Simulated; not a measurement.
## The 1T-TiTe2 bilayer (AA) between two gates

How does the 1T-TiTe2 bilayer (AA) take up charge from its gate?

Method: plane-wave DFT, PBE-D3(BJ), built-in PAW.

## (1) The structure

The cell holds 6 atoms: 4 Te and 2 Ti. Cell: a = 3.750 Å, b = 3.750 Å, c = 52.352 Å, α = 90.0°, β = 90.0°, γ = 120.0°. Regions: layer 1: 1T-TiTe2, 3 atoms (2 Te and 1 Ti); layer 2: 1T-TiTe2, 3 atoms (2 Te and 1 Ti). Vacuum lies along c.

## (2) Relaxation

The starting cell is a guess, so the in-plane lattice and the atoms are relaxed first, with the slab cut off from its images along the normal.

The input, input.yaml:

```yaml
crystal:
  lattice:
    - [3.75, 0.0, 0.0]
    - [-1.875, 3.2475952642, 0.0]
    - [0.0, 0.0, 52.3518433073]
  atoms:
    - { symbol: Te, position: [0.6666666667, 0.3333333333, 0.3982667788] }
    - { symbol: Ti, position: [0.0, 0.0, 0.433374632] }
    - { symbol: Te, position: [0.3333333333, 0.6666666667, 0.4684824851] }
    - { symbol: Te, position: [0.6666666667, 0.3333333333, 0.5315175149] }
    - { symbol: Ti, position: [0.0, 0.0, 0.566625368] }
    - { symbol: Te, position: [0.3333333333, 0.6666666667, 0.6017332212] }
  periodic: [true, true, false]
kpoints:
  mp_grid: { grid: [12, 12, 1] }
hamiltonian:
  xc: pbe
  dispersion: d3bj
scf:
  occupations: { method: fermi_dirac, width: 0.05 }
  convergence: { dr2_threshold: 1.0e-09 }
relax:
  f_tol: 0.004
  max_steps: 90
  cell: {}
output:
  write_potential: true
  write_density: true
  volumetric_format: npy
```

Started as:

```console
$ dft run input.yaml --threads 4 --pin off --max-ram 12288MiB --backend cpu --events-out ev --progress --plain --runs-dir out
```

Numbers of over 12 decimals in the logs are rounded to 6 here.

Log:

```text
Warning: relax.cell: scf.convergence.dr2_threshold = 1e-9 eV is looser than the 1.40680404295e-10 eV advised for a relaxation that steers and ends on the stress (1e-10 eV for each atom of the cell: 6, times the square of relax.cell.stress_2d_tol = 0.05 N/m over 20.7 Å (the atoms' height at the walk's start and 5 Å past either face), 2.421e-2 GPa, over a crystal's default 0.05). What an SCF threshold leaves in a stress goes as its square root, and in the free energy as the threshold itself, and one threshold admits the most on a small cell: [figures from the program's tests cut] Set scf.convergence.dr2_threshold to 1.40680404295e-10 eV or tighter. [rest of the remark cut]
Engine: dft, aarch64-unknown-linux-gnu
Pseudopotentials: kind: paw
Pseudopotential: Te, paw, valence charge 16, recommended cutoff 420 eV (normal), Te.paw
Pseudopotential: Ti, paw, valence charge 12, recommended cutoff 420 eV (normal), Ti.paw
Functional definition: PBE
  parameter kappa = 0.804
  parameter beta = 0.066725
  exchange = pbe_x(kappa = kappa, mu = beta*pi^2/3)
  correlation = pbe_c(beta = beta)
Crystal: 6 atoms, lattice volume = 637.566 Å³
Basis set: ecut = 420 eV, 12535 PW (Γ), exchange–correlation on 54×54×720 points (8 copies of the dense FFT grid, shifted against one another)
Bands: 53, of which v1, the nominal top of the filled ones, is band 44 counted from 1 (43 counted from 0)
Symmetry: 12 space group operations
Space group: P-3m1 (ITA 164), of the structure as read, at distance tolerance 8.6e-5 Å
k-points: 19 of 144
Non-local potential: Te, projectors of the file, l = 0: 2, l = 1: 2, l = 2: 2, l = 3: 2
Non-local potential: Ti, projectors of the file, l = 0: 3, l = 1: 2, l = 2: 3, l = 3: 1
PAW form: soft (Blöchl's): semilocal exchange-correlation on the pseudo side does not see the compensation charge
PAW one-centre angular grid: Te, 590 points (default); XC on 64 Gauss nodes
PAW one-centre angular grid: Ti, 590 points (default); XC on 64 Gauss nodes
Initial density: superposition of atomic densities (neutral atoms: chi_scale 0, normalization atom), corrected by the library's trained network
Initial wavefunctions: pseudopotential atomic-orbital guess
Functional: x = pbe(κ = 0.804, μ = 0.219515), c = pbe(β = 0.066725)
SCF iter   1: F=—  HF=-32925.613522 eV  |F-HF|=—  |Δ(HF+E_count)|=         —  Δρ=1.44e-3  dr2=4.18e-2  ethr=1.77e-3  ⟨swp⟩=14.5  Hψ=5534  notcnv=0
preconditioner: auto → LDOS  [metal: Δε(μ)=0.062 eV  Ē_g=5.879 eV  σ=0.050 eV  W_gap=0.30  n_scr=62 (ndim 8)  ℏωp=8.3 eV  f_vac=0.720  D(μ)=2.86/eV (n_scr^D=14)  β→1.0]
SCF iter   2: F=—  HF=-32925.610854 eV  |F-HF|=—  |Δ(HF+E_count)|=   2.67e-3  Δρ=1.34e-3  dr2=4.70e-2  ethr=4.75e-5  ⟨swp⟩=3.5  Hψ=2357  notcnv=0  defer=8
SCF iter   3: F=—  HF=-32925.607688 eV  |F-HF|=—  |Δ(HF+E_count)|=   3.17e-3  Δρ=3.50e-4  dr2=3.95e-3  ethr=4.75e-5  ⟨swp⟩=2.3  Hψ=1378  notcnv=0  defer=8
SCF iter   4: F=—  HF=-32925.607334 eV  |F-HF|=—  |Δ(HF+E_count)|=   3.54e-4  Δρ=8.78e-5  dr2=8.19e-5  ethr=4.49e-6  ⟨swp⟩=3.0  Hψ=1495  notcnv=0  defer=8
SCF iter   5: F=—  HF=-32925.607360 eV  |F-HF|=—  |Δ(HF+E_count)|=   2.52e-5  Δρ=1.95e-5  dr2=2.58e-6  ethr=9.31e-8  ⟨swp⟩=3.3  Hψ=1966  notcnv=0  defer=8
SCF iter   6: F=—  HF=-32925.607402 eV  |F-HF|=—  |Δ(HF+E_count)|=   4.22e-5  Δρ=8.55e-6  dr2=1.40e-6  ethr=2.93e-9  ⟨swp⟩=3.6  Hψ=2228  notcnv=0  defer=8
SCF iter   7: F=—  HF=-32925.607402 eV  |F-HF|=—  |Δ(HF+E_count)|=   6.74e-7  Δρ=2.64e-6  dr2=1.17e-7  ethr=1.59e-9  ⟨swp⟩=2.8  Hψ=1440  notcnv=0  defer=8
SCF iter   8: F=—  HF=-32925.607403 eV  |F-HF|=—  |Δ(HF+E_count)|=   1.34e-7  Δρ=9.95e-7  dr2=8.27e-9  ethr=1.33e-10  ⟨swp⟩=3.4  Hψ=2035  notcnv=0  defer=8
SCF iter   9: F=-32925.607403 eV  HF=-32925.607403 eV  |F-HF|=8.54e-9  |Δ(HF+E_count)|=   4.35e-8  Δρ=2.54e-7  dr2=5.34e-10  ethr=1.14e-12  ⟨swp⟩=12.4  Hψ=7129  notcnv=0
SCF 1 converged in 9 iterations: F = -32925.607403 eV  dr2 = 5.34e-10
  greatest PAW one-centre occupation: 0.999 electrons in one spin orbital (limit 2), on the Ti atom at site 4 (counted from 0), in its partial waves of l = 0
relax step   1: F+E_penalty+E_count = -32925.60740263 eV  Δ(F+E_penalty+E_count) = +0.000e0 eV  max|allowed force component| = 8.358e-1 eV/Å  Δτ_max = 0.0000 Å  P = -5.871 N/m  Ω = 637.566 Å³  fix = [c, alpha, beta]  reactions: c -0.000 N/m  (9 SCF iters, accepted)
Crystal: 6 atoms, lattice volume = 623.374 Å³
Basis set: ecut = 420 eV, 12235 PW (Γ), exchange–correlation on 54×54×720 points (8 copies of the dense FFT grid, shifted against one another)
Initial density: handed on by an earlier stage of this run
Initial wavefunctions: those handed on with the density
iter 1 solved again at ethr=9.14e-4 eV; its pass at ethr=3.10e-3 eV (dr2=8.05e-1 eV) is discarded
SCF iter   1: F=—  HF=-32925.809228 eV  |F-HF|=—  |Δ(HF+E_count)|=         —  Δρ=7.11e-3  dr2=8.03e-1  ethr=9.14e-4  ⟨swp⟩=2.1  Hψ=6545  notcnv=0
preconditioner: auto → LDOS  [metal: Δε(μ)=0.079 eV  Ē_g=6.077 eV  σ=0.050 eV  W_gap=0.34  n_scr=50 (ndim 8)  ℏωp=8.4 eV  f_vac=0.728  D(μ)=2.54/eV (n_scr^D=14)  β→1.0]
SCF iter   2: F=—  HF=-32925.852163 eV  |F-HF|=—  |Δ(HF+E_count)|=   4.29e-2  Δρ=7.77e-3  dr2=1.17e0  ethr=9.13e-4  ⟨swp⟩=4.1  Hψ=1918  notcnv=0  defer=1
SCF iter   3: F=—  HF=-32925.733450 eV  |F-HF|=—  |Δ(HF+E_count)|=   1.19e-1  Δρ=7.80e-4  dr2=3.41e-3  ethr=9.13e-4  ⟨swp⟩=3.3  Hψ=1709  notcnv=0  defer=11
SCF iter   4: F=—  HF=-32925.730185 eV  |F-HF|=—  |Δ(HF+E_count)|=   3.27e-3  Δρ=3.67e-4  dr2=3.21e-3  ethr=3.87e-6  ⟨swp⟩=4.2  Hψ=2566  notcnv=0  defer=15
SCF iter   5: F=—  HF=-32925.729530 eV  |F-HF|=—  |Δ(HF+E_count)|=   6.55e-4  Δρ=9.01e-5  dr2=2.55e-4  ethr=3.64e-6  ⟨swp⟩=3.8  Hψ=2156  notcnv=0  defer=15
SCF iter   6: F=—  HF=-32925.729519 eV  |F-HF|=—  |Δ(HF+E_count)|=   1.02e-5  Δρ=2.23e-5  dr2=1.49e-5  ethr=2.89e-7  ⟨swp⟩=2.9  Hψ=1443  notcnv=0  defer=15
SCF iter   7: F=—  HF=-32925.729517 eV  |F-HF|=—  |Δ(HF+E_count)|=   2.04e-6  Δρ=1.03e-5  dr2=4.47e-6  ethr=1.69e-8  ⟨swp⟩=3.1  Hψ=1993  notcnv=0  defer=15
SCF iter   8: F=—  HF=-32925.729553 eV  |F-HF|=—  |Δ(HF+E_count)|=   3.56e-5  Δρ=3.58e-6  dr2=2.34e-7  ethr=5.08e-9  ⟨swp⟩=2.8  Hψ=1380  notcnv=0  defer=15
SCF iter   9: F=—  HF=-32925.729553 eV  |F-HF|=—  |Δ(HF+E_count)|=   1.10e-7  Δρ=7.98e-7  dr2=8.20e-9  ethr=2.66e-10  ⟨swp⟩=3.6  Hψ=2027  notcnv=0  defer=15
SCF iter  10: F=-32925.729553 eV  HF=-32925.729553 eV  |F-HF|=2.98e-9  |Δ(HF+E_count)|=   7.87e-9  Δρ=2.54e-7  dr2=6.88e-10  ethr=1.14e-12  ⟨swp⟩=12.3  Hψ=7256  notcnv=0
SCF 2 converged in 10 iterations: F = -32925.729553 eV  dr2 = 6.88e-10
[...]
SCF iter   7: F=—  HF=-32925.868700 eV  |F-HF|=—  |Δ(HF+E_count)|=   3.59e-5  Δρ=4.52e-6  dr2=1.30e-7  ethr=2.75e-9  ⟨swp⟩=3.0  Hψ=1803  notcnv=0
SCF iter   8: F=—  HF=-32925.868700 eV  |F-HF|=—  |Δ(HF+E_count)|=   3.35e-7  Δρ=1.50e-6  dr2=2.50e-8  ethr=1.48e-10  ⟨swp⟩=3.2  Hψ=2130  notcnv=0
SCF iter   9: F=-32925.868700 eV  HF=-32925.868700 eV  |F-HF|=1.11e-8  |Δ(HF+E_count)|=   5.50e-8  Δρ=4.44e-7  dr2=8.44e-10  ethr=1.14e-12  ⟨swp⟩=10.8  Hψ=8376  notcnv=0
SCF 3 converged in 9 iterations: F = -32925.868700 eV  dr2 = 8.44e-10
relax step   3: F+E_penalty+E_count = -32925.86870021 eV  Δ(F+E_penalty+E_count) = -1.391e-1 eV  max|allowed force component| = 1.011e-1 eV/Å  Δτ_max = 0.1933 Å  P = -0.680 N/m  Ω = 617.000 Å³  energy of the carried Pulay correction = +7.435e-4 eV  fix = [c, alpha, beta]  reactions: c -0.000 N/m  (9 SCF iters, accepted)
[...]
relax step   4: F+E_penalty+E_count = -32925.86813130 eV  Δ(F+E_penalty+E_count) = +5.689e-4 eV  max|allowed force component| = 2.117e-1 eV/Å  Δτ_max = 0.1918 Å  P = +0.407 N/m  Ω = 612.790 Å³  energy of the carried Pulay correction = +8.987e-4 eV  fix = [c, alpha, beta]  (10 SCF iters, rejected (line search))
[...]
relax step   5: F+E_penalty+E_count = -32925.88199976 eV  Δ(F+E_penalty+E_count) = -1.330e-2 eV  max|allowed force component| = 4.270e-2 eV/Å  Δτ_max = 0.0849 Å  P = -0.006 N/m  Ω = 615.165 Å³  energy of the carried Pulay correction = +8.110e-4 eV  fix = [c, alpha, beta]  reactions: c -0.000 N/m  (9 SCF iters, accepted)
[...]
relax step   6: F+E_penalty+E_count = -32925.88314791 eV  Δ(F+E_penalty+E_count) = -1.148e-3 eV  max|allowed force component| = 8.182e-3 eV/Å  Δτ_max = 0.0263 Å  P = +0.013 N/m  Ω = 615.233 Å³  energy of the carried Pulay correction = +8.085e-4 eV  fix = [c, alpha, beta]  reactions: c +0.000 N/m  (8 SCF iters, accepted)
[...]
relax step   7: F+E_penalty+E_count = -32925.88316396 eV  Δ(F+E_penalty+E_count) = -1.605e-5 eV  max|allowed force component| = 1.738e-3 eV/Å  Δτ_max = 0.0044 Å  P = -0.004 N/m  Ω = 615.505 Å³  energy of the carried Pulay correction = +7.985e-4 eV  fix = [c, alpha, beta]  reactions: c -0.000 N/m  (7 SCF iters, accepted)
Basis set: ecut = 420 eV, 12019 PW (Γ), exchange–correlation on 50×50×720 points (8 copies of the dense FFT grid, shifted against one another)
Initial wavefunctions: pseudopotential atomic-orbital guess (no wavefunctions were taken with the density)
iter 1 solved again at ethr=1.28e-6 eV; its pass at ethr=3.10e-3 eV (dr2=1.13e-3 eV) is discarded
SCF iter   1: F=—  HF=-32925.882270 eV  |F-HF|=—  |Δ(HF+E_count)|=         —  Δρ=1.74e-5  dr2=2.74e-7  ethr=1.28e-6  ⟨swp⟩=5.0  Hψ=8825  notcnv=0
eigensolver tolerance schedule: the retry pair's looser diagonalisation over-reported the residual by 4108.50 of it (diagonalisation noise at an unbounded share of the residual, at the tolerance the schedule requests for it); recorded, not acted on — ethr = c·dr2/N_el stays at c = 1.0e-1
preconditioner: auto → LDOS  [metal: Δε(μ)=0.068 eV  Ē_g=6.208 eV  σ=0.050 eV  W_gap=0.33  n_scr=50 (ndim 8)  ℏωp=8.5 eV  f_vac=0.733  D(μ)=2.38/eV (n_scr^D=12)  β→1.0]
SCF iter   2: F=—  HF=-32925.882306 eV  |F-HF|=—  |Δ(HF+E_count)|=   3.59e-5  Δρ=5.06e-6  dr2=1.51e-7  ethr=3.11e-10  ⟨swp⟩=5.3  Hψ=3306  notcnv=0
SCF iter   3: F=—  HF=-32925.882306 eV  |F-HF|=—  |Δ(HF+E_count)|=   9.48e-8  Δρ=1.50e-6  dr2=4.53e-8  ethr=1.72e-10  ⟨swp⟩=3.0  Hψ=2012  notcnv=0
SCF iter   4: F=—  HF=-32925.882306 eV  |F-HF|=—  |Δ(HF+E_count)|=   1.12e-9  Δρ=7.38e-7  dr2=7.47e-9  ethr=5.15e-11  ⟨swp⟩=4.0  Hψ=2454  notcnv=0
SCF iter   5: F=-32925.882306 eV  HF=-32925.882306 eV  |F-HF|=3.36e-9  |Δ(HF+E_count)|=   6.85e-9  Δρ=1.44e-7  dr2=1.53e-10  ethr=1.14e-12  ⟨swp⟩=14.6  Hψ=8174  notcnv=0
SCF 8 converged in 5 iterations: F = -32925.882306 eV  dr2 = 1.53e-10
relax step   8: F+E_penalty+E_count = -32925.88230564 eV  Δ(F+E_penalty+E_count) = +8.583e-4 eV  max|allowed force component| = 1.732e-3 eV/Å  Δτ_max = 0.0000 Å  P = -0.001 N/m  Ω = 615.505 Å³  fix = [c, alpha, beta]  reactions: c -0.000 N/m  stress off target by 1.34e-3 N/m on what of the cell is left free  SCF on the basis re-selected at this cell (its energy is not comparable with the rows above)  (5 SCF iters)
basis re-selected at this cell: Δ(F+E_penalty+E_count) = +8.583e-4 eV, ΔP = +0.003 N/m vs the last step (what re-selecting the basis moved, of the pressure what is left beyond the Pulay correction that the steps carried, after the strain that the cell walked since its last selection, with what the two solves' SCF thresholds leave and, on support functions, any second-order correction that the steps lacked; it is no measure of the basis error at this ecutwfc). The dense FFT grid was sized anew with the basis: this SCF ran on 25×25×360 points, the steps before it on 27×27×360, so part of this shift can come from that change (see relax.cell in the input reference). [rest of the remark cut]
SCF converged after 5 iterations
Free energy (F): -32925.882306 eV
Harris-Foulkes:  -32925.882306 eV  (|F-HF|=3.36e-9)
Internal energy: -32925.861993 eV  (E = F + TS)
E sigma→0 (E₀):  -32925.872149 eV
Entropy (-TS):   -0.020313 eV (-3.385 meV/atom)
Fermi energy:    -4.821215 eV
--- Per-component energies (eV) ---
  E_band       = -2663.007646
  E_kinetic    = 1268.746314
  E_local      = -539697.144291  (includes V_loc(G=0)·N_el)
  E_nonlocal   = -1223.833337
  E_hartree    = 269757.379634
  E_xc         = -693.961770
  E_vxc        = -663.004041  (∫ρ·V_xc dr)
  E_paw        = -20745.296964  (= ΣΔE_a)
  E_vpaw       = -1862.528398  (= ΣTr[D̂ρ^β])
  E_aug_tail   = -0.000491  (compensation charges beyond the density's cutoff)
  E_ewald      = 258410.867018
  E_disp       = -2.618107  (pairwise vdW)
  E_smearing   = -0.020313  (= −TS)
  E_closure    = -0.000000  (closes the sum)
  Σ components = -32925.882306   (vs F -32925.882306, Δ=0.00e0)
--- Forces (eV/Å), atoms counted from 1 ---
  atom   1  Te     0.00000000     0.00000000     0.00075024
  atom   2  Ti     0.00000000    -0.00000000    -0.00173165
  atom   3  Te     0.00000000    -0.00000000     0.00169452
  atom   4  Te     0.00000000     0.00000000    -0.00169452
  atom   5  Ti     0.00000000     0.00000000     0.00173165
  atom   6  Te     0.00000000    -0.00000000    -0.00075024
  max |Σ_I F_I| component: 4.34e-18 eV/Å
--- 2D stress c σ (N/m, compression-positive) ---
       -0.001339      -0.000000      -0.000000
       -0.000000      -0.001339      -0.000000
       -0.000000      -0.000000      -0.000000
  P = ½ c Tr σ = -0.0013 N/m
--- Band table (eV; the first three rows and the last of 19) ---
  k-point 0: bands = [... 40 lower, -4.4658, -4.3419, -4.3419, -4.3356, -4.3356, -3.8146, -3.6722, -3.6722, ... 5 higher]
  k-point 1: bands = [... 40 lower, -4.8939, -4.7828, -4.6061, -4.5438, -4.4419, -4.1493, -3.5909, -3.5048, ... 5 higher]
  k-point 2: bands = [... 40 lower, -5.9082, -5.3075, -5.0179, -4.9009, -4.5299, -4.3126, -3.6262, -3.3611, ... 5 higher]
  k-point 18: bands = [... 40 lower, -7.0317, -7.0317, -6.6976, -6.6976, -3.6898, -3.6898, -3.6256, -3.6203, ... 5 higher]
  the weakly bound empty levels are not read free of the cell's end (no_gap_told)
--- Relaxed structure (7 steps of the walk, 6 accepted, 1 SCFs on fresh bases) ---
  F+E_penalty+E_count = -32925.88230564 eV   max|allowed force component| = 1.732e-3 eV/Å   (the final SCF, on the basis selected at the relaxed cell)
  cell:  # Å, volume = 615.5049 Å³
    - [3.684550, 0.0, 0]
    - [-1.842275, 3.190914, 0]
    - [0, 0, 52.3518433073]
  atoms:
    - { symbol: Te, position: [0.666667, 0.333333, 0.404713] }
    - { symbol: Ti, position: [9.111649856559605e-18, 0, 0.438466] }
    - { symbol: Te, position: [0.333333, 0.666667, 0.471593] }
    - { symbol: Te, position: [0.666667, 0.333333, 0.528407] }
    - { symbol: Ti, position: [-9.111649856559607e-18, 0, 0.561534] }
    - { symbol: Te, position: [0.333333, 0.666667, 0.595287] }
```

The job ended after 84 s (4 threads of Arm Neoverse V1, shared host; peak memory 1.4 GiB).

Step by step:

| step | energy less that of the first step (eV) | largest force component (eV/Å) | volume (Å³) |
| --- | --- | --- | --- |
| 1 | 0.0000 | 0.8358 | 637.57 |
| 2 | -0.1221 | 0.7734 | 623.37 |
| 3 | -0.2613 | 0.1011 | 617.00 |
| 4 | -0.2607 | 0.2117 | 612.79 |
| 5 | -0.2746 | 0.0427 | 615.17 |
| 6 | -0.2757 | 0.0082 | 615.23 |
| 7 | -0.2758 | 0.0017 | 615.50 |
| 8* | -0.2749 | 0.0017 | 615.50 |

Relaxation steps marked * repeat the geometry before them on a plane-wave basis chosen anew for their cell, so energy and pressure can jump there. Relaxation step 4 was tried and not accepted.

The run keeps the 12 symmetry operations that it works with, so distortions that break them were not tested.

| cell as run | before | after | change |
| --- | --- | --- | --- |
| a (Å) | 3.750 | 3.685 | -1.7 % |
| b (Å) | 3.750 | 3.685 | -1.7 % |

The atoms that moved most (Å, along periodic axes as changes of fractional coordinates times the final cell, across vacuum about the mean position):

| atom | dx | dy | dz | length |
| --- | --- | --- | --- | --- |
| Te6 | 0.000 | 0.000 | -0.337 | 0.337 |
| Te1 | 0.000 | 0.000 | 0.337 | 0.337 |
| Ti5 | 0.000 | 0.000 | -0.267 | 0.267 |
| Ti2 | 0.000 | 0.000 | 0.267 | 0.267 |
| Te3 | 0.000 | 0.000 | 0.163 | 0.163 |
| Te4 | 0.000 | 0.000 | -0.163 | 0.163 |

Final coordinates:

```cif
data_structure
_symmetry_space_group_name_H-M 'P 1'
_symmetry_Int_Tables_number 1
_cell_length_a 3.6846
_cell_length_b 3.6846
_cell_length_c 52.3518
_cell_angle_alpha 90.000
_cell_angle_beta 90.000
_cell_angle_gamma 120.000
_cell_volume 615.50
loop_
_atom_site_label
_atom_site_type_symbol
_atom_site_fract_x
_atom_site_fract_y
_atom_site_fract_z
_atom_site_occupancy
Te1 Te 0.66667 0.33333 0.40471 1
Ti2 Ti 0.00000 0.00000 0.43847 1
Te3 Te 0.33333 0.66667 0.47159 1
Te4 Te 0.66667 0.33333 0.52841 1
Ti5 Ti 0.00000 0.00000 0.56153 1
Te6 Te 0.33333 0.66667 0.59529 1
```

This step gave:

```
energy at zero smearing : -32925.8721 eV
```

The lattice constant a goes from 3.750 to 3.685 Å.

(Part 1 of 3 ends here.)

[Logs are printed without paths, hosts, clocks, repeated set-up lines and the standing remarks that a program may print on its own settings, such as how far it seeks lower states.]

[Hosts, paths, dates, database ids (printed as entryN), source tags and the programs' standing remarks are cut or masked in the printed files.]

[Maps of the electrostatic potential energy from the program leave out the sawtooth potential of an applied field or a dipole correction, so their vacuum need not be flat; planar profiles and work functions include it.]
